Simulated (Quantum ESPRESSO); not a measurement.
# Magnetic state of two Co on Sn sites of SnO2, 3.19 Å apart from several starts, part 2 of 2

A self-consistent run ends on one state, which hangs on the start. Several orders of two Co on Sn sites of SnO2, 3.19 Å apart are started in Quantum ESPRESSO and their energies compared.

Quantum ESPRESSO 7.5; PBE with U = 3.5 eV on Co d (ortho-atomic projectors); plane waves with GBRV 1.5 PBE potentials, no spin-orbit coupling.

So far, absolute magnetization (μB): step 2 (start 1: ferro ++) 7.24.

### Step 3. Run 2, typed as antiferro +−

pw.in

```
&CONTROL
  calculation = 'scf'
  prefix = 'pwscf'
  outdir = './tmp'
  pseudo_dir = './pseudo'
  disk_io = 'nowf'
/
&SYSTEM
  ibrav = 0
  celldm(1) = 8
  nat = 18
  ntyp = 4
  ecutwfc = 40
  ecutrho = 280
  nbnd = 103
  occupations = 'smearing'
  smearing = 'fd'
  degauss = 0.00367493
  nspin = 2
  starting_magnetization(1) = 0.1588
  starting_magnetization(2) = 0
  starting_magnetization(3) = 0
  starting_magnetization(4) = -0.1588
/
&ELECTRONS
  conv_thr = 3.6d-08
  electron_maxstep = 150
  mixing_beta = 0.3
/
ATOMIC_SPECIES
Co1    58.9332 co_pbe_v1.2.uspp.F.UPF
Sn    118.7100 sn_pbe_v1.4.uspp.F.UPF
O      15.9990 o_pbe_v1.2.uspp.F.UPF
Co2    58.9332 co_pbe_v1.2.uspp.F.UPF
CELL_PARAMETERS alat
   1.1189540815440    0.0000000000000    0.0000000000000
   0.0000000000000    1.1189540815440    0.0000000000000
   0.0000000000000    0.0000000000000    2.2577502873966
ATOMIC_POSITIONS crystal
Co1     0.0000000000    0.0000000000    0.0000000000
Sn      0.5000000000    0.5000000000    0.1666666700
O       0.3070000000    0.3070000000    0.0000000000
O       0.6930000000    0.6930000000    0.0000000000
O       0.8070000000    0.1930000000    0.1666666700
O       0.1930000000    0.8070000000    0.1666666700
Co2     0.0000000000    0.0000000000    0.3333333300
Sn      0.5000000000    0.5000000000    0.5000000000
O       0.3070000000    0.3070000000    0.3333333300
O       0.6930000000    0.6930000000    0.3333333300
O       0.8070000000    0.1930000000    0.5000000000
O       0.1930000000    0.8070000000    0.5000000000
Sn      0.0000000000    0.0000000000    0.6666666700
Sn      0.5000000000    0.5000000000    0.8333333300
O       0.3070000000    0.3070000000    0.6666666700
O       0.6930000000    0.6930000000    0.6666666700
O       0.8070000000    0.1930000000    0.8333333300
O       0.1930000000    0.8070000000    0.8333333300
K_POINTS automatic
5 5 3 0 0 0
HUBBARD {ortho-atomic}
U Co1-3d 3.5000
U Co2-3d 3.5000
```

The run is started by

```
OMP_NUM_THREADS=1 mpirun -n 4 pw.x -nk 4 -in pw.in > pw.out
```

The program printed:

```text
[banner, memory and clock lines left out]
Program PWSCF v.7.5 starts

     Message from routine setup:
     using ibrav=0 with symmetry is DISCOURAGED, use correct ibrav instead

     bravais-lattice index     =            0
     lattice parameter (alat)  =       8.0000  a.u.
     unit-cell volume          =    1447.3394 (a.u.)^3
     number of atoms/cell      =           18
     number of atomic types    =            4
     number of electrons       =       162.00
     number of Kohn-Sham states=          103
     kinetic-energy cutoff     =      40.0000  Ry
     charge density cutoff     =     280.0000  Ry
     scf convergence threshold =      3.6E-08
     mixing beta               =       0.3000
     number of iterations used =            8  plain     mixing
     Exchange-correlation= SLA  PW   PBE  PBE
                           (   1   4   3   4   0   0   0)
     Hubbard projectors: ortho-atomic
     Hubbard parameters of DFT+U (Dudarev formulation) in eV:
     U(Co1-3d) =  3.5000
     U(Co2-3d) =  3.5000

     Internal variables: lda_plus_u =T, lda_plus_u_kind = 0

     Internal variables: orbital_resolved =F, hub_pot_fix =F, apply_U = F

     celldm(1)=   8.000000  celldm(2)=   0.000000  celldm(3)=   0.000000
     celldm(4)=   0.000000  celldm(5)=   0.000000  celldm(6)=   0.000000

     crystal axes: (cart. coord. in units of alat)
               a(1) = (   1.118954   0.000000   0.000000 )
               a(2) = (   0.000000   1.118954   0.000000 )
               a(3) = (   0.000000   0.000000   2.257750 )

     reciprocal axes: (cart. coord. in units 2 pi/alat)
               b(1) = (  0.893692  0.000000  0.000000 )
               b(2) = (  0.000000  0.893692  0.000000 )
               b(3) = (  0.000000  0.000000  0.442919 )

     PseudoPot. # 1 for Co read from file:
     co_pbe_v1.2.uspp.F.UPF
     Pseudo is Ultrasoft + core correction, Zval = 17.0

     PseudoPot. # 2 for Sn read from file:
     sn_pbe_v1.4.uspp.F.UPF
     Pseudo is Ultrasoft + core correction, Zval = 14.0

     PseudoPot. # 3 for O  read from file:
     o_pbe_v1.2.uspp.F.UPF
     Pseudo is Ultrasoft + core correction, Zval =  6.0

     PseudoPot. # 4 for Co read from file:
     co_pbe_v1.2.uspp.F.UPF
     Pseudo is Ultrasoft + core correction, Zval = 17.0

     atomic species   valence    mass     pseudopotential
     Co1              17.00    58.93320     Co( 1.00)
     Sn               14.00   118.71000     Sn( 1.00)
     O                 6.00    15.99900     O ( 1.00)
     Co2              17.00    58.93320     Co( 1.00)

     Starting magnetic structure
     atomic species   magnetization
     Co1             0.159
     Sn              0.000
     O               0.000
     Co2            -0.159

      4 Sym. Ops. (no inversion) found

   Cartesian axes

     site n.     atom                  positions (alat units)
         1        Co1    tau(   1) = (   0.0000000   0.0000000   0.0000000  )
         2        Sn     tau(   2) = (   0.5594770   0.5594770   0.3762917  )
         3        O      tau(   3) = (   0.3435189   0.3435189   0.0000000  )
         4        O      tau(   4) = (   0.7754352   0.7754352   0.0000000  )
         5        O      tau(   5) = (   0.9029959   0.2159581   0.3762917  )
         6        O      tau(   6) = (   0.2159581   0.9029959   0.3762917  )
         7        Co2    tau(   7) = (   0.0000000   0.0000000   0.7525834  )
         8        Sn     tau(   8) = (   0.5594770   0.5594770   1.1288751  )
         9        O      tau(   9) = (   0.3435189   0.3435189   0.7525834  )
        10        O      tau(  10) = (   0.7754352   0.7754352   0.7525834  )
        11        O      tau(  11) = (   0.9029959   0.2159581   1.1288751  )
        12        O      tau(  12) = (   0.2159581   0.9029959   1.1288751  )
        13        Sn     tau(  13) = (   0.0000000   0.0000000   1.5051669  )
        14        Sn     tau(  14) = (   0.5594770   0.5594770   1.8814586  )
        15        O      tau(  15) = (   0.3435189   0.3435189   1.5051669  )
        16        O      tau(  16) = (   0.7754352   0.7754352   1.5051669  )
        17        O      tau(  17) = (   0.9029959   0.2159581   1.8814586  )
        18        O      tau(  18) = (   0.2159581   0.9029959   1.8814586  )

     number of k points=    18  Fermi-Dirac smearing, width (Ry)=  0.0037
                       cart. coord. in units 2pi/alat
        k(    1) = (   0.0000000   0.0000000   0.0000000), wk =   0.0133333
        k(    2) = (   0.0000000   0.0000000   0.1476396), wk =   0.0266667
        k(    3) = (   0.0000000   0.1787383   0.0000000), wk =   0.0533333
        k(    4) = (   0.0000000   0.1787383   0.1476396), wk =   0.1066667
        k(    5) = (   0.0000000   0.3574767   0.0000000), wk =   0.0533333
        [... 13 further k-points ...]

     Dense  grid:   114485 G-vectors     FFT dimensions: (  48,  48, 100)

     Smooth grid:    49409 G-vectors     FFT dimensions: (  40,  40,  75)

     Check: negative core charge=   -0.000011
     Generating pointlists ...
     new r_m :   0.1999 (alat units)  1.5993 (a.u.) for type    1
     new r_m :   0.1999 (alat units)  1.5993 (a.u.) for type    2
     new r_m :   0.1999 (alat units)  1.5993 (a.u.) for type    3
     new r_m :   0.1999 (alat units)  1.5993 (a.u.) for type    4

     Initial potential from superposition of free atoms

     starting charge     155.9998, renormalised to     162.0000

     STARTING HUBBARD OCCUPATIONS:

     =================== HUBBARD OCCUPATIONS ===================
     ------------------------ ATOM    1 ------------------------
     Tr[ns(  1)] (up, down, total) =   5.00000  2.00000  7.00000
     Atomic magnetic moment for atom   1 =   3.00000
     [... lines left out ...]
     ------------------------ ATOM    7 ------------------------
     Tr[ns(  7)] (up, down, total) =   2.00000  5.00000  7.00000
     Atomic magnetic moment for atom   7 =  -3.00000
     [... lines left out ...]
     Number of occupied Hubbard levels =   14.0000

     Atomic wfc used for Hubbard projectors are orthogonalized

     Starting wfcs are  110 randomized atomic wfcs

     Self-consistent Calculation

     iteration #  1     ecut=    40.00 Ry     beta= 0.30
     Davidson diagonalization with overlap
     ethr =  1.00E-02,  avg # of iterations =  3.0

     =================== HUBBARD OCCUPATIONS ===================
     ------------------------ ATOM    1 ------------------------
     Tr[ns(  1)] (up, down, total) =   3.38656  0.18376  3.57032
     Atomic magnetic moment for atom   1 =   3.20279
     [... lines left out ...]
     ------------------------ ATOM    7 ------------------------
     Tr[ns(  7)] (up, down, total) =   0.18377  3.38644  3.57020
     Atomic magnetic moment for atom   7 =  -3.20267
     [... lines left out ...]
     Number of occupied Hubbard levels =    7.1405

     total energy              =   -1610.70132305 Ry
     estimated scf accuracy    <      32.39381142 Ry

     total magnetization       =     0.00 Bohr mag/cell
     absolute magnetization    =     6.81 Bohr mag/cell

     iteration #  2     ecut=    40.00 Ry     beta= 0.30
     Davidson diagonalization with overlap
     ethr =  1.00E-02,  avg # of iterations =  3.0

     total energy              =   -1614.60758894 Ry
     estimated scf accuracy    <      77.32841358 Ry

     total magnetization       =     0.00 Bohr mag/cell
     absolute magnetization    =     0.48 Bohr mag/cell

     [... further iterations left out ...]

     iteration # 30     ecut=    40.00 Ry     beta= 0.30
     Davidson diagonalization with overlap
     ethr =  4.82E-11,  avg # of iterations =  1.2

     total energy              =   -1621.05911330 Ry
     estimated scf accuracy    <       0.00000004 Ry

     total magnetization       =     0.00 Bohr mag/cell
     absolute magnetization    =     7.21 Bohr mag/cell

     iteration # 31     ecut=    40.00 Ry     beta= 0.30
     Davidson diagonalization with overlap
     ethr =  2.60E-11,  avg # of iterations =  1.1

     Magnetic moment per site  (integrated on atomic sphere of radius R)
     atom   1 (R=0.200)  charge= 14.2165  magn=  2.8059
     atom   2 (R=0.200)  charge=  9.6791  magn= -0.0000
     atom   3 (R=0.200)  charge=  5.5926  magn=  0.1521
     atom   4 (R=0.200)  charge=  5.5926  magn=  0.1521
     atom   5 (R=0.200)  charge=  5.5041  magn=  0.0004
     atom   6 (R=0.200)  charge=  5.5041  magn=  0.0004
     atom   7 (R=0.200)  charge= 14.2155  magn= -2.8050
     atom   8 (R=0.200)  charge=  9.6799  magn= -0.0018
     atom   9 (R=0.200)  charge=  5.5931  magn= -0.1517
     atom  10 (R=0.200)  charge=  5.5931  magn= -0.1517
     atom  11 (R=0.200)  charge=  5.6008  magn= -0.0932
     atom  12 (R=0.200)  charge=  5.6008  magn= -0.0932
     atom  13 (R=0.200)  charge=  9.6775  magn= -0.0000
     atom  14 (R=0.200)  charge=  9.6783  magn=  0.0018
     atom  15 (R=0.200)  charge=  5.6781  magn=  0.0000
     atom  16 (R=0.200)  charge=  5.6781  magn=  0.0000
     atom  17 (R=0.200)  charge=  5.6013  magn=  0.0934
     atom  18 (R=0.200)  charge=  5.6013  magn=  0.0934

     End of self-consistent calculation

     =================== HUBBARD OCCUPATIONS ===================
     ------------------------ ATOM    1 ------------------------
     Tr[ns(  1)] (up, down, total) =   4.88920  2.02589  6.91509
     Atomic magnetic moment for atom   1 =   2.86331
     [... lines left out ...]
     ------------------------ ATOM    7 ------------------------
     Tr[ns(  7)] (up, down, total) =   2.02628  4.88897  6.91525
     Atomic magnetic moment for atom   7 =  -2.86269
     [... lines left out ...]
     Number of occupied Hubbard levels =   13.8303

     [... lines left out ...]
     the Fermi energy is     8.1785 ev

!    total energy              =   -1621.05911331 Ry
     estimated scf accuracy    <       0.00000002 Ry
     smearing contrib. (-TS)   =      -0.00684860 Ry
     internal energy E=F+TS    =   -1621.05226471 Ry

     The total energy is F=E-TS. E is the sum of the following terms:
     one-electron contribution =    -773.31872579 Ry
     hartree contribution      =     491.27508108 Ry
     xc contribution           =    -325.36762796 Ry
     ewald contribution        =   -1013.86039511 Ry
     Hubbard energy            =       0.21940307 Ry

     total magnetization       =     0.00 Bohr mag/cell
     absolute magnetization    =     7.21 Bohr mag/cell

     convergence has been achieved in  31 iterations
```

The job ended after 12 min (4 MPI ranks of Arm Neoverse N1, shared host; peak memory 1.3 GiB; 49 min of CPU time).

Spin moment in the atom's sphere by atom:

| atom | spin moment in the atom's sphere (μB) |
| --- | --- |
| Co1 | 2.81 |
| Sn2 | 0.00 |
| O3 | 0.15 |
| O4 | 0.15 |
| O5 | 0.00 |
| O6 | 0.00 |
| Co7 | -2.81 |
| Sn8 | 0.00 |
| O9 | -0.15 |
| O10 | -0.15 |
| O11 | -0.09 |
| O12 | -0.09 |
| Sn13 | 0.00 |
| Sn14 | 0.00 |
| O15 | 0.00 |
| O16 | 0.00 |
| O17 | 0.09 |
| O18 | 0.09 |

This step gave:

```yaml
smearing_term_ts: 0.09318 eV
magnetization: 0 μB
absolute_magnetization: 7.212 μB
final_state: antiferromagnetic
```

Spin density in the ac plane at fractional y = 0.000, with atoms of Co and Sn within 0.2 Å of it.

Ten even steps from '0' (-7.56 × 1e0 e/Å³) to '9' (8.00 × 1e0 e/Å³), each cell a mean:
```
76544444444456
44444444444445
44444444444444
44444444444444
44444444444444
44444444444444
44444444444444
44444444444444
44444444444444
44444444444444
44444444444444
44444444444444
44444444444444
44444444444444
44444444444444
03444444444441
23444444444442
44444444444444
44444444444444
44444444444444
44444444444444
44444444444444
55444444444455
96544444444458
```
Columns run along a (4.7 Å), rows up along c (9.6 Å). Atoms in or near the plane, at fractional coordinates: Co at (0.00, 0.00), Co at (0.00, 0.33), Sn at (0.00, 0.67).

Valence density in the ac plane at fractional y = 0.000, with atoms of Co and Sn within 0.2 Å of it. It is the smooth field of the valence electrons, not physical close to the nuclei.

Ten steps, logarithmic in the rise over the least value, from '0' (0 e/Å³) to '9' (38 e/Å³), each cell a mean:
```
86200000000147
42100000000013
11110000000111
01110000001110
11110000001111
21100000000112
54200000000135
66310000000146
65310000000146
43100000000123
11110000000111
01110000001111
01110000001111
21100000000011
74100000000136
97300000000158
96200000000147
43100000000013
11110000000111
01110000001110
01110000000110
21100000000011
64100000000125
97300000000158
```
Columns run along a (4.7 Å), rows up along c (9.6 Å). Atoms in or near the plane, at fractional coordinates: Co at (0.00, 0.00), Co at (0.00, 0.33), Sn at (0.00, 0.67).

### Step 4. Energies of the orders

An order is kept where moments of 0.15 μB or more survive with the typed signs; meshes match where a doubled cell samples the same k points as the first cell.

Orders:

| start | final state | typed order kept | energy over the lowest (meV a seeded atom) | largest site moment (μB) | net moment (μB a cell of the first run) | mesh matched | CPU time (s) |
| --- | --- | --- | --- | --- | --- | --- | --- |
| ferro ++ | ferromagnetic | yes | 0 | 2.772 | 6.872 | yes | 2122 |
| antiferro +- | antiferromagnetic | yes | 39.83 | 2.806 | 0.002589 | yes | 2960 |

### Step 5. Occupations of the corrected shells in the lowest state

Occupations of the Hubbard shells:

| block | type | shell | spin | electrons | occupation numbers |
| --- | --- | --- | --- | --- | --- |
| 1 | Co | 3d | up | 4.875 | 0.912 0.967 0.997 0.999 0.999 |
| 1 | Co | 3d | down | 2.045 | 0.185 0.191 0.298 0.378 0.993 |
| 7 | Co | 3d | up | 4.875 | 0.912 0.967 0.997 0.999 0.999 |
| 7 | Co | 3d | down | 2.045 | 0.185 0.191 0.298 0.378 0.993 |

### Step 6. Outcome

```yaml
lowest_state_found: ferromagnetic (from ferro ++)
largest_site_moment: 2.77 μB
next_state_with_moments: antiferromagnetic, 39.8 meV a seeded atom higher
```

What this shows: The smearing terms TS of the orders run from 27 to 47 meV a seeded atom, so the differences would change at a smaller width: an order with a larger TS is lowered more by the smearing. Only these 2 starts were compared; other wavevectors, canted and longer-period orders were not. The smearing term is large for its width, so states at the Fermi level are partly filled: at this level the cell is a metal or has a gap of a few widths at most. The cell was built by rule and the atoms were not relaxed, which can move these energies.

[Logs and program files are shortened in this print: banners, set-up blocks, solver, clock and traceback lines can be left out without a mark of their own.]

[Logs are printed without paths, hosts, clocks, repeated set-up lines and the standing remarks that a program may print on its own settings, such as how far it seeks lower states.]

[Hosts, paths, dates, database ids (printed as entryN), source tags and the programs' standing remarks are cut or masked in the printed files.]

[Where a cell is said to come from a database of computed structures, the database is the Materials Project.]
